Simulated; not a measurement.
## Squeezing and shearing random wurtzite alloy of AlN and GaN (72 atoms)

How stiff is random wurtzite alloy of AlN and GaN (72 atoms), and how do its levels respond to strain?

Program: an electronic-structure code. Level of theory: Kohn-Sham DFT, PBE, PAW (set soft_2), plane waves. Results are calculated unless marked as measured.

## Step 1: Starting point

The cell holds 72 atoms: 27 Ga, 36 N and 9 Al. Cell: a = 9.509 Å, b = 9.509 Å, c = 10.268 Å, α = 90.0°, β = 90.0°, γ = 120.0°. It derives from AlN (wurtzite) and GaN, repeated 3×3×2. Wurtzite AlN, 3 x 3 x 2 conventional cells, 27 of 36 Al sites given to Ga at random (x = 0.750), lattice by Vegard's rule (a = 3.17 Å, c = 5.134 Å); not relaxed, displaced by a Gaussian of 0.02 Å.

Coordinates:

```cif
data_structure
_symmetry_space_group_name_H-M 'P 1'
_symmetry_Int_Tables_number 1
_cell_length_a 9.5094
_cell_length_b 9.5094
_cell_length_c 10.2684
_cell_angle_alpha 90.000
_cell_angle_beta 90.000
_cell_angle_gamma 120.000
_cell_volume 804.15
loop_
_atom_site_label
_atom_site_type_symbol
_atom_site_fract_x
_atom_site_fract_y
_atom_site_fract_z
_atom_site_occupancy
Ga1 Ga 0.00175 0.00210 0.00105 1
N2 N 0.11097 0.22508 0.06127 1
Al3 Al 0.11106 0.22216 0.24814 1
N4 N 0.99678 0.00157 0.30975 1
Ga5 Ga 0.00143 0.00160 0.49913 1
N6 N 0.10950 0.22444 0.56129 1
Al7 Al 0.11062 0.22395 0.74726 1
N8 N 0.00297 0.00469 0.80995 1
Ga9 Ga 0.99935 0.33636 0.00044 1
N10 N 0.10482 0.55230 0.06108 1
Ga11 Ga 0.10874 0.55464 0.24852 1
N12 N 0.99882 0.33456 0.31163 1
Ga13 Ga 0.00174 0.33774 0.49649 1
N14 N 0.11028 0.55478 0.56201 1
Al15 Al 0.10683 0.55214 0.74993 1
N16 N 0.99953 0.33496 0.81019 1
Ga17 Ga 0.99629 0.66498 0.99737 1
N18 N 0.11083 0.88759 0.05920 1
Al19 Al 0.10931 0.88932 0.25377 1
N20 N 0.99681 0.66460 0.31023 1
Ga21 Ga 0.99403 0.66393 0.50255 1
N22 N 0.11146 0.88868 0.56306 1
Ga23 Ga 0.11449 0.89010 0.74909 1
N24 N 0.00172 0.67031 0.80805 1
Al25 Al 0.33719 0.00105 0.00055 1
N26 N 0.44712 0.22272 0.06030 1
Al27 Al 0.44667 0.22703 0.24820 1
N28 N 0.33068 0.99883 0.31269 1
Ga29 Ga 0.33365 0.99807 0.50203 1
N30 N 0.44485 0.21937 0.55901 1
Ga31 Ga 0.44529 0.22201 0.74905 1
N32 N 0.33177 0.00002 0.81292 1
Ga33 Ga 0.33671 0.33259 0.99941 1
N34 N 0.44570 0.55825 0.06225 1
Al35 Al 0.44396 0.55234 0.24909 1
N36 N 0.33441 0.33681 0.31381 1
Ga37 Ga 0.33645 0.33559 0.50214 1
N38 N 0.44977 0.56214 0.56055 1
Ga39 Ga 0.45063 0.55955 0.75186 1
N40 N 0.33563 0.33569 0.80789 1
Ga41 Ga 0.32957 0.66641 0.99887 1
N42 N 0.44430 0.88882 0.06575 1
Ga43 Ga 0.44167 0.88617 0.25007 1
N44 N 0.33177 0.66652 0.31038 1
Al45 Al 0.33231 0.66557 0.50026 1
N46 N 0.44091 0.88823 0.56241 1
Ga47 Ga 0.44650 0.89162 0.74882 1
N48 N 0.33694 0.66968 0.81013 1
Ga49 Ga 0.67038 0.00341 0.00178 1
N50 N 0.78067 0.22515 0.05775 1
Ga51 Ga 0.77935 0.22243 0.24835 1
N52 N 0.66830 0.99816 0.31273 1
Ga53 Ga 0.66785 0.00378 0.50260 1
N54 N 0.77529 0.22581 0.56345 1
Ga55 Ga 0.78241 0.22057 0.75348 1
N56 N 0.66851 0.00349 0.81109 1
Ga57 Ga 0.66573 0.33304 0.99827 1
N58 N 0.77682 0.55571 0.06320 1
Al59 Al 0.77488 0.55350 0.24915 1
N60 N 0.66769 0.33260 0.30963 1
Ga61 Ga 0.66505 0.33264 0.49685 1
N62 N 0.77949 0.55817 0.56171 1
Ga63 Ga 0.77556 0.55488 0.74888 1
N64 N 0.66477 0.33157 0.81234 1
Ga65 Ga 0.66554 0.66649 0.00157 1
N66 N 0.78169 0.89610 0.06066 1
Ga67 Ga 0.77633 0.88647 0.24942 1
N68 N 0.66814 0.66565 0.31068 1
Ga69 Ga 0.66676 0.66094 0.50283 1
N70 N 0.78006 0.88809 0.55718 1
Ga71 Ga 0.77718 0.88965 0.74876 1
N72 N 0.66422 0.66569 0.81094 1
```

Limits known from the start: Only the Γ point is sampled.

## Step 2: Single point at the start

The forces at the start show how far the geometry lies from a minimum of this functional.

Input file input.yaml:

```yaml
crystal:
  lattice:
    - [9.5094, 0.0, 0.0]
    - [-4.7547, 8.23538, 0.0]
    - [0.0, 0.0, 10.2684]
  atoms:
    - { symbol: Ga, position: [0.00175, 0.0021, 0.00105] }
    - { symbol: "N", position: [0.11097, 0.22508, 0.06127] }
    - { symbol: Al, position: [0.11106, 0.22216, 0.24814] }
    - { symbol: "N", position: [0.99678, 0.00157, 0.30975] }
    - { symbol: Ga, position: [0.00143, 0.0016, 0.49913] }
    - { symbol: "N", position: [0.1095, 0.22444, 0.56129] }
    - { symbol: Al, position: [0.11062, 0.22395, 0.74726] }
    - { symbol: "N", position: [0.00297, 0.00469, 0.80995] }
    - { symbol: Ga, position: [0.99935, 0.33636, 0.00044] }
    - { symbol: "N", position: [0.10482, 0.5523, 0.06108] }
    - { symbol: Ga, position: [0.10874, 0.55464, 0.24852] }
    - { symbol: "N", position: [0.99882, 0.33456, 0.31163] }
    - { symbol: Ga, position: [0.00174, 0.33774, 0.49649] }
    - { symbol: "N", position: [0.11028, 0.55478, 0.56201] }
    - { symbol: Al, position: [0.10683, 0.55214, 0.74993] }
    - { symbol: "N", position: [0.99953, 0.33496, 0.81019] }
    - { symbol: Ga, position: [0.99629, 0.66498, 0.99737] }
    - { symbol: "N", position: [0.11083, 0.88759, 0.0592] }
    - { symbol: Al, position: [0.10931, 0.88932, 0.25377] }
    - { symbol: "N", position: [0.99681, 0.6646, 0.31023] }
    - { symbol: Ga, position: [0.99403, 0.66393, 0.50255] }
    - { symbol: "N", position: [0.11146, 0.88868, 0.56306] }
    - { symbol: Ga, position: [0.11449, 0.8901, 0.74909] }
    - { symbol: "N", position: [0.00172, 0.67031, 0.80805] }
    - { symbol: Al, position: [0.33719, 0.00105, 0.00055] }
    - { symbol: "N", position: [0.44712, 0.22272, 0.0603] }
    - { symbol: Al, position: [0.44667, 0.22703, 0.2482] }
    - { symbol: "N", position: [0.33068, 0.99883, 0.31269] }
    - { symbol: Ga, position: [0.33365, 0.99807, 0.50203] }
    - { symbol: "N", position: [0.44485, 0.21937, 0.55901] }
    - { symbol: Ga, position: [0.44529, 0.22201, 0.74905] }
    - { symbol: "N", position: [0.33177, 2.0e-05, 0.81292] }
    - { symbol: Ga, position: [0.33671, 0.33259, 0.99941] }
    - { symbol: "N", position: [0.4457, 0.55825, 0.06225] }
    - { symbol: Al, position: [0.44396, 0.55234, 0.24909] }
    - { symbol: "N", position: [0.33441, 0.33681, 0.31381] }
    - { symbol: Ga, position: [0.33645, 0.33559, 0.50214] }
    - { symbol: "N", position: [0.44977, 0.56214, 0.56055] }
    - { symbol: Ga, position: [0.45063, 0.55955, 0.75186] }
    - { symbol: "N", position: [0.33563, 0.33569, 0.80789] }
    - { symbol: Ga, position: [0.32957, 0.66641, 0.99887] }
    - { symbol: "N", position: [0.4443, 0.88882, 0.06575] }
    - { symbol: Ga, position: [0.44167, 0.88617, 0.25007] }
    - { symbol: "N", position: [0.33177, 0.66652, 0.31038] }
    - { symbol: Al, position: [0.33231, 0.66557, 0.50026] }
    - { symbol: "N", position: [0.44091, 0.88823, 0.56241] }
    - { symbol: Ga, position: [0.4465, 0.89162, 0.74882] }
    - { symbol: "N", position: [0.33694, 0.66968, 0.81013] }
    - { symbol: Ga, position: [0.67038, 0.00341, 0.00178] }
    - { symbol: "N", position: [0.78067, 0.22515, 0.05775] }
    - { symbol: Ga, position: [0.77935, 0.22243, 0.24835] }
    - { symbol: "N", position: [0.6683, 0.99816, 0.31273] }
    - { symbol: Ga, position: [0.66785, 0.00378, 0.5026] }
    - { symbol: "N", position: [0.77529, 0.22581, 0.56345] }
    - { symbol: Ga, position: [0.78241, 0.22057, 0.75348] }
    - { symbol: "N", position: [0.66851, 0.00349, 0.81109] }
    - { symbol: Ga, position: [0.66573, 0.33304, 0.99827] }
    - { symbol: "N", position: [0.77682, 0.55571, 0.0632] }
    - { symbol: Al, position: [0.77488, 0.5535, 0.24915] }
    - { symbol: "N", position: [0.66769, 0.3326, 0.30963] }
    - { symbol: Ga, position: [0.66505, 0.33264, 0.49685] }
    - { symbol: "N", position: [0.77949, 0.55817, 0.56171] }
    - { symbol: Ga, position: [0.77556, 0.55488, 0.74888] }
    - { symbol: "N", position: [0.66477, 0.33157, 0.81234] }
    - { symbol: Ga, position: [0.66554, 0.66649, 0.00157] }
    - { symbol: "N", position: [0.78169, 0.8961, 0.06066] }
    - { symbol: Ga, position: [0.77633, 0.88647, 0.24942] }
    - { symbol: "N", position: [0.66814, 0.66565, 0.31068] }
    - { symbol: Ga, position: [0.66676, 0.66094, 0.50283] }
    - { symbol: "N", position: [0.78006, 0.88809, 0.55718] }
    - { symbol: Ga, position: [0.77718, 0.88965, 0.74876] }
    - { symbol: "N", position: [0.66422, 0.66569, 0.81094] }
kpoints:
  mp_grid: { grid: [1, 1, 1] }
hamiltonian:
  xc: pbe
scf:
  occupations: { method: gaussian, width: 0.05 }
output:
  forces: true
```

On the command line:

```
$ dft run input.yaml --threads 4 --pin off --max-ram 8192MiB --backend cpu --events-out ev --progress --plain --runs-dir out
```

Numbers of over 12 decimals in the logs are rounded to 6 here.

What it wrote:

```text
[...]
Pseudopotentials: kind: paw
Pseudopotential: Ga, paw, valence charge 13, recommended cutoff 420 eV (normal), Ga.paw
Pseudopotential: N, paw, valence charge 5, recommended cutoff 420 eV (normal), N.paw
Pseudopotential: Al, paw, valence charge 3, recommended cutoff 420 eV (normal), Al.paw
[... 5 lines on functional and potentials left out ...]
Crystal: 72 atoms, lattice volume = 804.155 Å³
Basis set: ecut = 420 eV, 15743 PW (Γ), exchange–correlation on 128×128×144 points (8 copies of the dense FFT grid, shifted against one another)
Bands: 351, of which v1, the nominal top of the filled ones, is band 279 counted from 1 (278 counted from 0)
Symmetry: 1 space group operations
Space group: P1 (ITA 1), of the structure as read, at distance tolerance 9.3e-5 Å
k-points: 1
[... 7 lines on functional and potentials left out ...]
Initial density: superposition of atomic densities (neutral atoms: chi_scale 0, normalization atom), corrected by the library's trained network
Initial wavefunctions: pseudopotential atomic-orbital guess
[...]
SCF iter   1: F=—  HF=-120845.108876 eV  |F-HF|=—  |Δ(HF+E_count)|=         —  Δρ=5.30e-3  dr2=2.17e-1  ethr=1.77e-3  ⟨swp⟩=6.0  Hψ=1333  notcnv=0
preconditioner: auto → Resta (q_TF=auto, 2.567 Å⁻¹)  ε∞=4.7  [insulator: Δε(μ)=2.408 eV  Ē_g=16.145 eV  σ=0.050 eV  W_gap=1.00  n_scr=224 (ndim 8)  ℏωp=30.9 eV  f_vac=0.000  D(μ)=0.00/eV (n_scr^D=0)  ε∞_Penn≈4.7]
SCF iter   2: F=—  HF=-120845.063403 eV  |F-HF|=—  |Δ(HF+E_count)|=   4.55e-2  Δρ=2.16e-3  dr2=2.33e-2  ethr=3.89e-5  ⟨swp⟩=2.0  Hψ=666  notcnv=0  defer=42
SCF iter   3: F=—  HF=-120845.064910 eV  |F-HF|=—  |Δ(HF+E_count)|=   1.51e-3  Δρ=9.84e-4  dr2=6.21e-3  ethr=4.17e-6  ⟨swp⟩=1.0  Hψ=285  notcnv=0  defer=14
automatic band count: iteration 3 solves 323 bands in place of 351: the levels show a gap, and the empty bands left out lie too high to hold charge; the band table lists the bands solved (type scf.n_extra_bands for more)
SCF iter   4: F=—  HF=-120845.066570 eV  |F-HF|=—  |Δ(HF+E_count)|=   1.66e-3  Δρ=2.45e-4  dr2=4.49e-4  ethr=1.11e-6  ⟨swp⟩=3.0  Hψ=564  notcnv=0  defer=14
SCF iter   5: F=—  HF=-120845.066478 eV  |F-HF|=—  |Δ(HF+E_count)|=   9.11e-5  Δρ=1.15e-4  dr2=8.13e-5  ethr=8.04e-8  ⟨swp⟩=2.0  Hψ=563  notcnv=0  defer=14
SCF iter   6: F=—  HF=-120845.066196 eV  |F-HF|=—  |Δ(HF+E_count)|=   2.83e-4  Δρ=3.52e-5  dr2=1.11e-5  ethr=1.46e-8  ⟨swp⟩=2.0  Hψ=564  notcnv=0  defer=14
SCF iter   7: F=—  HF=-120845.066199 eV  |F-HF|=—  |Δ(HF+E_count)|=   3.63e-6  Δρ=1.42e-5  dr2=1.44e-6  ethr=1.99e-9  ⟨swp⟩=2.0  Hψ=602  notcnv=0  defer=38
SCF iter   8: F=-120845.066200 eV  HF=-120845.066200 eV  |F-HF|=4.69e-8  |Δ(HF+E_count)|=   5.07e-7  Δρ=3.18e-6  dr2=8.53e-8  ethr=1.79e-11  ⟨swp⟩=2.0  Hψ=1170  notcnv=0
SCF 1 converged in 8 iterations: F = -120845.066200 eV  dr2 = 8.53e-8
[...]
SCF converged after 8 iterations
Free energy (F): -120845.066200 eV
Harris-Foulkes:  -120845.066200 eV  (|F-HF|=4.69e-8)
Internal energy: -120845.066200 eV  (E = F + TS)
E sigma→0 (E₀):  -120845.066200 eV
Fermi energy:    10.409544 eV
--- Per-component energies (eV) ---
[...]
Σ components = -120845.066200   (vs F -120845.066200, Δ=0.00e0)
--- Forces (eV/Å), atoms counted from 1 ---
  atom   1  Ga     0.28380932    -0.01433244    -0.43540244
  atom   2  N      0.45140599     0.15254639     0.84698165
  atom   3  Al    -0.15190713     0.18164765     0.49368220
  atom   4  N      1.39929876     0.50713672    -0.55162802
[...]
atom  72  N      0.88358249     0.64030292     0.39155484
  max |Σ_I F_I| component: 2.01e-4 eV/Å
```

Elapsed: 8.4 s, on 4 threads of Arm Neoverse V1, shared host; peak memory 1.1 GiB; 30 s of CPU time.

The r.m.s. force at the start is 0.55 eV/Å.

## Step 3: Cell and atoms relaxed

Cell and atoms are freed together, to release stress as well as forces.

Input file input.yaml:

```yaml
crystal:
  lattice:
    - [9.5094, 0.0, 0.0]
    - [-4.7547, 8.23538, 0.0]
    - [0.0, 0.0, 10.2684]
  atoms:
    [... the 72 atom lines of step 2 ...]
kpoints:
  mp_grid: { grid: [1, 1, 1] }
hamiltonian:
  xc: pbe
scf:
  occupations: { method: gaussian, width: 0.05 }
output:
  forces: true
relax:
  f_tol: 0.05
  max_steps: 150
  cell: {}
```

What it wrote:

```text
[...]
Crystal: 72 atoms, lattice volume = 804.155 Å³
Basis set: ecut = 420 eV, 15743 PW (Γ), exchange–correlation on 128×128×144 points (8 copies of the dense FFT grid, shifted against one another)
Bands: 351, of which v1, the nominal top of the filled ones, is band 279 counted from 1 (278 counted from 0)
Symmetry: 1 space group operations
[...]
k-points: 1
[...]
SCF iter   1: F=—  HF=-120845.108876 eV  |F-HF|=—  |Δ(HF+E_count)|=         —  Δρ=5.30e-3  dr2=2.17e-1  ethr=1.77e-3  ⟨swp⟩=6.0  Hψ=1333  notcnv=0
[...]
SCF iter   8: F=-120845.066200 eV  HF=-120845.066200 eV  |F-HF|=4.55e-8  |Δ(HF+E_count)|=   4.95e-7  Δρ=3.13e-6  dr2=8.22e-8  ethr=1.79e-11  ⟨swp⟩=2.0  Hψ=1198  notcnv=0
SCF 1 converged in 8 iterations: F = -120845.066200 eV  dr2 = 8.22e-8
[...]
relax step   1: F+E_penalty+E_count = -120845.06619972 eV  Δ(F+E_penalty+E_count) = +0.000e0 eV  max|allowed force component| = 1.481e0 eV/Å  Δτ_max = 0.0000 Å  P = +5.824 GPa  Ω = 804.155 Å³  (8 SCF iters, dr2 threshold 1.00e-7 eV, accepted)
[...]
relax step   2: F+E_penalty+E_count = -120846.51814402 eV  Δ(F+E_penalty+E_count) = -1.452e0 eV  max|allowed force component| = 7.493e-1 eV/Å  Δτ_max = 0.0595 Å  P = +2.014 GPa  Ω = 817.928 Å³  energy of the carried Pulay correction = -4.354e-2 eV  (7 SCF iters, dr2 threshold 7.20e-6 eV, accepted)
[...]
relax step   3: F+E_penalty+E_count = -120846.88521121 eV  Δ(F+E_penalty+E_count) = -3.671e-1 eV  max|allowed force component| = 7.960e-2 eV/Å  Δτ_max = 0.0403 Å  P = -0.115 GPa  Ω = 826.625 Å³  energy of the carried Pulay correction = -7.065e-2 eV  (6 SCF iters, dr2 threshold 7.20e-6 eV, accepted)
[...]
relax step   4: F+E_penalty+E_count = -120846.89000991 eV  Δ(F+E_penalty+E_count) = -4.799e-3 eV  max|allowed force component| = 6.968e-3 eV/Å  Δτ_max = 0.0066 Å  P = +0.000 GPa  Ω = 826.093 Å³  energy of the carried Pulay correction = -6.900e-2 eV  (6 SCF iters, dr2 threshold 3.96e-7 eV, accepted)
relax step   5: F+E_penalty+E_count = -120846.95555440 eV  Δ(F+E_penalty+E_count) = -6.554e-2 eV  max|allowed force component| = 7.098e-3 eV/Å  Δτ_max = 0.0000 Å  P = +0.123 GPa  Ω = 826.093 Å³  stress off target by 1.36e-1 GPa  SCF on the basis re-selected at this cell (its energy is not comparable with the rows above)  (7 SCF iters)
[...]
relax step   6: F+E_penalty+E_count = -120846.95402573 eV  Δ(F+E_penalty+E_count) = +1.529e-3 eV  max|allowed force component| = 9.857e-4 eV/Å  Δτ_max = 0.0005 Å  P = -0.001 GPa  Ω = 826.654 Å³  energy of the carried Pulay correction = -1.771e-3 eV  (6 SCF iters, dr2 threshold 4.61e-8 eV, accepted)
[...]
relax step   7: F+E_penalty+E_count = -120846.95585394 eV  Δ(F+E_penalty+E_count) = -1.828e-3 eV  max|allowed force component| = 1.011e-3 eV/Å  Δτ_max = 0.0000 Å  P = +0.001 GPa  Ω = 826.654 Å³  stress off target by 2.26e-3 GPa  SCF on the basis re-selected at this cell (its energy is not comparable with the rows above)  (5 SCF iters)
[...]
SCF converged after 5 iterations
Free energy (F): -120846.955854 eV
[...]
Internal energy: -120846.955854 eV  (E = F + TS)
E sigma→0 (E₀):  -120846.955854 eV
Fermi energy:    9.891301 eV
[...]
--- Forces (eV/Å), atoms counted from 1 ---
  atom   1  Ga    -0.00024554    -0.00037199     0.00017028
  atom   2  N      0.00011522     0.00004569     0.00034530
  atom   3  Al    -0.00024405     0.00009916    -0.00029051
  atom   4  N      0.00005129     0.00032180     0.00003198
  atom   5  Ga     0.00001714    -0.00032954     0.00014827
  atom   6  N     -0.00022306     0.00001778     0.00026719
  atom   7  Al     0.00045177    -0.00065702    -0.00051582
  atom   8  N     -0.00002880     0.00018498     0.00002525
  atom   9  Ga    -0.00023764     0.00037687     0.00032848
  atom  10  N      0.00007306     0.00003487    -0.00002376
  atom  11  Ga     0.00028549    -0.00026271    -0.00038358
  atom  12  N      0.00021726    -0.00016567    -0.00020945
  atom  13  Ga    -0.00022789     0.00003350    -0.00017921
  atom  14  N      0.00012819    -0.00002078     0.00053100
[...]
atom  71  Ga    -0.00042328    -0.00071885    -0.00029162
  atom  72  N      0.00005682     0.00016904     0.00014927
  max |Σ_I F_I| component: 1.66e-4 eV/Å
--- Stress (GPa, compression-positive) ---
        0.001876      -0.000048       0.000185
       -0.000048       0.002192       0.000348
        0.000185       0.000329      -0.002223
  P = ⅓ Tr σ = 0.0006 GPa (0.006 kbar)
--- Relaxed structure (5 steps of the walk, 5 accepted, 2 SCFs on fresh bases) ---
  F+E_penalty+E_count = -120846.95585394 eV   max|allowed force component| = 1.011e-3 eV/Å   (the final SCF, on the basis selected at the relaxed cell)
  cell:  # Å, volume = 826.6544 Å³
    - [9.608436, 6.357752282249482e-5, 0.000157721]
    - [-4.804163, 8.321603, -0.000243517]
    - [0.00017031, -0.000205304, 10.338621]
  atoms:
    - { symbol: Ga, position: [0.00221585, 0.00163972, 0.00104194] }
    - { symbol: N, position: [0.110795, 0.223139, 0.066662] }
    - { symbol: Al, position: [0.112783, 0.222951, 0.250815] }
    - { symbol: N, position: [1.006315, 0.00367891, 0.307137] }
[...]
- { symbol: N, position: [0.665884, 0.666510, 0.811424] }
```

The job ended after 55 s (4 threads; peak memory 1.2 GiB; 3.4 min of CPU time).

The relaxation converged after 5 steps, with a largest force component of 0.0010 eV/Å.

(Continued in part 2 of 3.)

[Logs are printed without paths, hosts, clocks, repeated set-up lines and the standing remarks that a program may print on its own settings, such as how far it seeks lower states.]

[Hosts, paths, dates, database ids (printed as entryN), source tags and the programs' standing remarks are cut or masked in the printed files.]
